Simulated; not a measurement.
An input for the program (Zr2CO2/Zr2CO2 (MXene bilayer)):

```yaml
crystal:
  lattice:
    - [3.2599908041, 0.0, 0.0]
    - [-1.629995402, 2.8232348524, 0.0]
    - [0.0, 0.0, 47.9]
  atoms:
    - { symbol: C, position: [0.0, 0.0, 0.4184424648] }
    - { symbol: Zr, position: [0.3333333333, 0.6666666667, 0.4472665717] }
    - { symbol: Zr, position: [0.6666666667, 0.3333333333, 0.3896185261] }
    - { symbol: O, position: [0.6666666667, 0.3333333333, 0.4660364806] }
    - { symbol: O, position: [0.3333333333, 0.6666666667, 0.370863194] }
    - { symbol: C, position: [0.0, 0.0, 0.5815575352] }
    - { symbol: Zr, position: [0.6666666667, 0.3333333333, 0.6103814739] }
    - { symbol: Zr, position: [0.3333333333, 0.6666666667, 0.5527334283] }
    - { symbol: O, position: [0.3333333333, 0.6666666667, 0.629136806] }
    - { symbol: O, position: [0.6666666667, 0.3333333333, 0.5339635194] }
  periodic: [true, true, false]
kpoints:
  mp_grid: { grid: [6, 6, 1] }
  band_path:
    path: [[0.0, 0.0, 0.0], [0.5, 0.0, 0.0], [0.3333333333, 0.3333333333, 0.0]]
    npoints: 1
hamiltonian:
  xc: hse06
  pseudopotentials: { kind: paw, paw: { folder: soft_1 } }
scf:
  occupations: { method: fixed }
  n_extra_bands: 7
output:
  eigenvalues: true
```

```sh
dft run input.yaml --threads 8 --pin off --max-ram 17510MiB --backend cpu --events-out ev --progress --plain --runs-dir out
```

Estimate wall time and host memory on 8 threads of Arm Neoverse V2, shared host.

It took 68 s; on shared hardware allow 34 s to 2.3 min. Peak host memory was 7.3 GiB. The sizes that set the cost: 8801 plane waves a state, 7 irreducible k points and 21 SCF cycles.

Exact exchange couples every pair of k points and filled bands, so it costs far more than a semilocal run.

[Paths, hosts, dates, memory and timing lines, banners, echoed tables and standing remarks are left out of the program output.]

[Logs are printed without paths, hosts, clocks, repeated set-up lines and the standing remarks that a program may print on its own settings, such as how far it seeks lower states.]

[Runs of the session that timed out or met a known fault of the program may be left out.]

[Cells called generated may have been cut or substituted from an entry of the Crystallography Open Database or the Materials Project.]

[Hosts, paths, dates, database ids (printed as entryN), source tags and the programs' standing remarks are cut or masked in the printed files.]
